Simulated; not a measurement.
# Gate voltage and capacitance of a hole-doped 1T-HfS₂ monolayer across a vacuum gap

A semiconducting sheet facing a gate is one plate of a capacitor, but a poor metal: added carriers must also climb into its bands. For a transistor channel of monolayer 1T-HfS₂, the designer needs to know how many volts a given change of hole density costs, and whether the vacuum gap or the filling of the band sets the price. The first attempt below contains an error, which is found and corrected further on.

The valence edge lies at Γ and the conduction edge elsewhere, so the band gap is indirect. Its size drops out here, because both hole densities place the Fermi level in the valence band.

## Voltage and band filling

The gate voltage is the difference between the Fermi levels of gate and sheet, divided by $e$. Adding holes shifts the electrostatic potential of the layer and moves its Fermi level by $d\mu$ against the band edge. With $\mu$ counted into the valence band, and magnitudes throughout,

$$dV=\frac{e\,dn}{C_g}+\frac{d\mu}{e}.$$

The bands are assumed rigid and parabolic. For hole energy $\varepsilon=\hbar^2k_x^2/2m_x+\hbar^2k_y^2/2m_y$, the ellipse of energy $\varepsilon$ has area $2\pi\varepsilon\sqrt{m_xm_y}/\hbar^2$ in $k$ space. Dividing by $(2\pi)^2$, multiplying by the spin and valley factors and differentiating gives

$$D=\frac{g_sg_v m}{2\pi\hbar^2},\qquad m=\sqrt{m_xm_y}.$$

Without spin-orbit coupling two bands touch at Γ, so their masses add. With $g_s=2$, $D=g_v(m_1+m_2)/\pi\hbar^2$.

At finite temperature

$$n=\int_0^\infty\frac{D\,d\varepsilon}{1+e^{(\varepsilon-\mu)/k_BT}}
=Dk_BT\Big[-\ln\!\big(1+e^{(\mu-\varepsilon)/k_BT}\big)\Big]_0^\infty
=Dk_BT\ln\!\big(1+e^{\mu/k_BT}\big),$$

and therefore

$$\mu=k_BT\ln\!\big(e^{n/Dk_BT}-1\big),\qquad \frac{d\mu}{dn}=\frac{1}{D\,(1-e^{-n/Dk_BT})}.$$

When $n\gg Dk_BT$ the derivative becomes $1/D$. Then $dV/(e\,dn)=1/C_g+1/C_q$ with $C_q=e^2D$: two capacitors in series.

| quantity | symbol | value | unit | origin |
| --- | --- | --- | --- | --- |
| distance from the outermost atoms to the gate's charge plane | $g$ | 6.500 | Å | computed [1] |
| distance between the sheet's outer atomic planes | $t$ | 2.911 | Å | computed [1] |
| dipole of a cell per unit field along the normal, free 1T-HfS₂ monolayer, atoms held, small fields | $\alpha_a$ | 0.2952 | e Å²/V | computed [2] |
| area of its cell | $A_a$ | 11.33 | Å² | computed [2] |
| electronic temperature of the charged runs, k_BT | $k_BT$ | 0.02585 | eV | computed [1] |
| lower density of holes | $n_1$ | 1.000×10¹³ | cm⁻² | computed [1] |
| higher density | $n_2$ | 3.000×10¹³ | cm⁻² | computed [1] |
| valleys at Γ | $g_v$ | 1 | – | from the symmetry of the zone |
| step in k from the valence edge at Γ, first direction, band 1 | $q_{x}$ | 0.06267 | 1/Å | computed [1] |
| change of the band energy over it | $\delta_{x}$ | 0.08380 | eV | computed [1] |
| step in k from the valence edge at Γ, second direction, band 1 | $q_{y}$ | 0.07236 | 1/Å | computed [1] |
| change of the band energy over it | $\delta_{y}$ | 0.1100 | eV | computed [1] |
| step in k from the valence edge at Γ, first direction, band 2 | $q_{x1}$ | 0.06267 | 1/Å | computed [1] |
| change of the band energy over it | $\delta_{x1}$ | 0.03250 | eV | computed [1] |
| step in k from the valence edge at Γ, second direction, band 2 | $q_{y1}$ | 0.07236 | 1/Å | computed [1] |
| change of the band energy over it | $\delta_{y1}$ | 0.04380 | eV | computed [1] |
| distance of the next valley of that band from the edge, along the path | $\Delta_{next}$ | 0.48 | eV | computed [1] |

[1] Computed: unnamed code, plane-wave DFT, PBE-D3(BJ), built-in PAW.

[2] Computed: unnamed code, plane-wave DFT, PBE-D3(BJ), built-in PAW; response to a field along the normal, atoms held.

Constants: $\hbar^2/2m_0$ = 3.81 eV Å²; $e$ = 1.6022×10⁻¹⁹ C; $\varepsilon_0$ = 8.8542×10⁻¹² F/m.

Each mass follows from $\delta_i=\hbar^2q_i^2/2m_i$. In units of the free-electron mass,

$$m_1=\frac{3.81\times0.06267\times0.07236}{\sqrt{0.08380\times0.1100}}=0.180,$$

$$m_2=\frac{3.81\times0.06267\times0.07236}{\sqrt{0.03250\times0.04380}}=0.458.$$

Since $\pi\hbar^2/m_0=2\pi(\hbar^2/2m_0)$, and 1 Å⁻² is $10^{16}$ cm⁻²,

$$D=\frac{0.180+0.458}{2\pi\times3.81}\times10^{16}=2.665\times10^{14}\ \text{eV}^{-1}\,\text{cm}^{-2}.$$

A density per eV, multiplied by $e$, gives farads per area:

$$C_q=1.6022\times10^{-19}\times2.665\times10^{14}\times10^{6}=42.7\ \text{µF/cm}^2.$$

## The gap, first attempt

The holes are centred on the mid-plane of the layer. Their field $E_0=en/\varepsilon_0$ runs from there to the gate, over a distance $g+t/2$. With 1 F/m² equal to 100 µF/cm²,

$$C_g=\frac{8.8542\times10^{-12}}{(6.500+2.911/2)\times10^{-10}}\times100=1.113\ \text{µF/cm}^2.$$

## A limiting case that fails

Let the layer become perfectly polarisable, like a metal slab. No field survives inside it, and the capacitance must be that of the gap between its surface and the gate. The expression just used still counts the distance from the mid-plane. It contains no property of the layer except its thickness, so an inert layer and a metal one would give the same answer.

The fault is that $E_0$ was carried unchanged through the outer half of the layer. That half polarises, and its polarisation takes back part of the potential drop.

## The gap, corrected

With polarisation $P(z)$ the field between mid-plane and gate is $E_0-P/\varepsilon_0$, and the drop is

$$\int_0^{g+t/2}\!\Big(E_0-\frac{P}{\varepsilon_0}\Big)dz=E_0\Big(g+\frac t2\Big)-\frac1{\varepsilon_0}\int_0^{g+t/2}\!P\,dz.$$

A neutral sheet in an outside field $E_0$ has the dipole $\alpha_aE_0/A_a$ per area, and by inversion symmetry half of it lies in each half of the layer. If the response is local, the outer half of the charged sheet carries this same half dipole, so the last integral is $\alpha_aE_0/2A_a$. Hence

$$C_g=\frac{\varepsilon_0}{d_v},\qquad d_v=g+\frac t2-\frac{\ell}{2},\qquad \ell=\frac{\alpha_a}{\varepsilon_0A_a}.$$

For the metal slab $\ell$ equals the full thickness, and the distance is counted from the surface, as it must be.

In suitable units,

$$\tilde\varepsilon_0=\frac{8.8542\times10^{-12}}{1.6022\times10^{-19}}\times10^{-10}=0.005526\ e/(\text{V Å}),$$

$$\ell=\frac{0.2952}{0.005526\times11.33}=4.715\ \text{Å},$$

$$d_v=6.500+\frac{2.911}{2}-\frac{4.715}{2}=5.598\ \text{Å}.$$

The screening length exceeds the distance between the sulfur planes because the electron cloud extends beyond the nuclei. The corrected capacitance is

$$C_g=\frac{8.8542\times10^{-12}}{5.598\times10^{-10}}\times100=1.582\ \text{µF/cm}^2.$$

## From one density to the other

With $Dk_BT=2.665\times10^{14}\times0.02585=6.889\times10^{12}$ cm⁻², the lower density is not deep in the degenerate limit, so the full expression for $\mu$ is used:

$$\mu_1=0.02585\,\ln\!\left[\exp\!\left(\frac{1.000\times10^{13}}{6.889\times10^{12}}\right)-1\right]=0.0306\ \text{eV},$$

$$\mu_2=0.02585\,\ln\!\left[\exp\!\left(\frac{3.000\times10^{13}}{6.889\times10^{12}}\right)-1\right]=0.112\ \text{eV}.$$

The next valley, 0.48 eV from the edge, stays out of play. Integrating the starting equation between the two densities,

$$\Delta V=\frac{e(n_2-n_1)}{C_g}+\frac{\mu_2-\mu_1}{e}
=\frac{3.204\times10^{-6}}{1.582\times10^{-6}}+(0.112-0.0306)=2.107\ \text{V},$$

and the mean capacitance is

$$C=\frac{e(n_2-n_1)}{\Delta V}=\frac{3.204\times10^{-6}}{2.107}\times10^{6}=1.521\ \text{µF/cm}^2.$$

The vacuum gap sets the price: band filling takes only 0.0814 V of the total.

| step | symbol | value | unit |
| --- | --- | --- | --- |
| density-of-states mass, band 1 | $m_1$ | 0.180 | m₀ |
| density-of-states mass, band 2 | $m_2$ | 0.458 | m₀ |
| density of states, both spins | $D$ | 2.665×10¹⁴ | eV⁻¹ cm⁻² |
| quantum capacitance, degenerate limit | $C_q$ | 42.7 | µF/cm² |
| vacuum permittivity in e/(V Å) | $\tilde\varepsilon_0$ | 0.005526 | e/(V Å) |
| vacuum-equivalent distance from the mid-plane to the gate | $d_v$ | 5.598 | Å |
| geometric capacitance | $C_g$ | 1.582 | µF/cm² |
| Fermi level from the band edge at the lower density | $\mu_1$ | 0.0306 | eV |
| at the higher density | $\mu_2$ | 0.112 | eV |
| change of gate voltage, magnitude | $\Delta V$ | 2.107 | V |
| mean capacitance between the two densities | $C$ | 1.521 | µF/cm² |

## Against the charged sheet computed in full

The reference is a set of self-consistent PBE-D3(BJ) calculations of the charged sheet with an explicit gate. The masses and the polarisability come from the same level of theory, so the comparison tests the capacitor model and not the functional.

| quantity | by hand | reference | unit | hand value less reference |
| --- | --- | --- | --- | --- |
| change of gate voltage; reference: self-consistent runs of the charged sheet with explicit gate | 2.107 | 2.109 (a) | V | −0.0020 (−0.1 %) |
| mean capacitance | 1.521 | 1.519 (a) | µF/cm² | +0.0020 (+0.1 %) |
| geometric capacitance alone, for contrast | 1.582 | 1.519 (a) | µF/cm² | +0.063 (+4.1 %) |

(a) Full calculation, as in [1].

The voltages differ by 0.002 V, which is about what rounding along the chain can produce. This is agreement, but it does not show that the model is good to a tenth of a per cent.

The mid-plane assumption alone is coarser than that. The holes at Γ live mainly in sulfur $p$ states. Put half of them on each sulfur plane, with relative permittivity $\varepsilon_r$ between the planes. The field there is $E_0/2\varepsilon_r$, and the mean drop felt by the holes up to the gate-side plane is $E_0t/4\varepsilon_r$. With all charge at mid-plane it is $E_0t/2\varepsilon_r$. The difference shortens $d_v$ by $t/4\varepsilon_r$, roughly 0.05 Å if $\varepsilon_r$ is taken as roughly 15, the value that the field calculation gives at the mid-plane, and lowers the voltage by roughly 0.02 V. Agreement closer than this cannot be credited to the model.

Band filling is only a few per cent of the voltage, so the total tests the quantum capacitance weakly. The Fermi level of the full calculation is a closer test: against the deepest level at the zone centre it moves by roughly 0.08 eV between the two densities, close to the band filling found by hand. In a real sheet, spin-orbit coupling separates the two bands at Γ and changes the filling at low density, and atoms free to move add to the polarisability. Both effects are absent from the estimate and the reference alike.

## What limits the accuracy

The limiting input is the effective distance $d_v$. The gap's share of the voltage is proportional to it, and $C_g$ varies as $1/d_v$: an error of 0.1 Å moves $\Delta V$ by nearly 2 %. In the calculation $g$ is fixed, and the doubt lies in where the holes sit within the layer; in a device $g$ itself would usually be the less certain length. The masses matter far less, since an error of 10 % in $D$ changes $\Delta V$ by less than 0.01 V.

Measured cost of this study's runs, whether or not they are used above (PBE-D3(BJ), HfS2, 3 atoms, cutoff 420 eV), on shared hosts:

| run | charge | k-mesh | hardware | runs | wall time |
| --- | --- | --- | --- | --- | --- |
| SCF, bands and DOS | 0 | 48×48×1 | 4 threads of Arm Neoverse V1 | 1 | 81 s |
| SCF | -0.011335 | 48×48×1 | 4 threads of Arm Neoverse V1 | 1 | 86 s |
| SCF | -0.034004 | 48×48×1 | 4 threads of Arm Neoverse V1 | 1 | 85 s |
| SCF | -0.068009 | 48×48×1 | 4 threads of Arm Neoverse V1 | 1 | 86 s |
| SCF | -0.113348 | 48×48×1 | 4 threads of Arm Neoverse V1 | 1 | 95 s |
| SCF | +0.011335 | 48×48×1 | 4 threads of Arm Neoverse V1 | 1 | 86 s |
| SCF | +0.034004 | 48×48×1 | 4 threads of Arm Neoverse V1 | 1 | 86 s |
| SCF, bands and DOS | +0.068009 | 48×48×1 | 4 threads of Arm Neoverse V1 | 1 | 95 s |
| SCF, bands and DOS | +0.113348 | 48×48×1 | 4 threads of Arm Neoverse V1 | 1 | 95 s |
| SCF, bands and DOS | 0 | 18×18×1 | 2 threads of Intel Xeon Platinum 8488C (Sapphire Rapids) | 1 | 12 s |
| SCF and bands | 0 | 18×18×1 | 2 threads of Intel Xeon Platinum 8488C (Sapphire Rapids) | 2 | 12 to 13 s each |
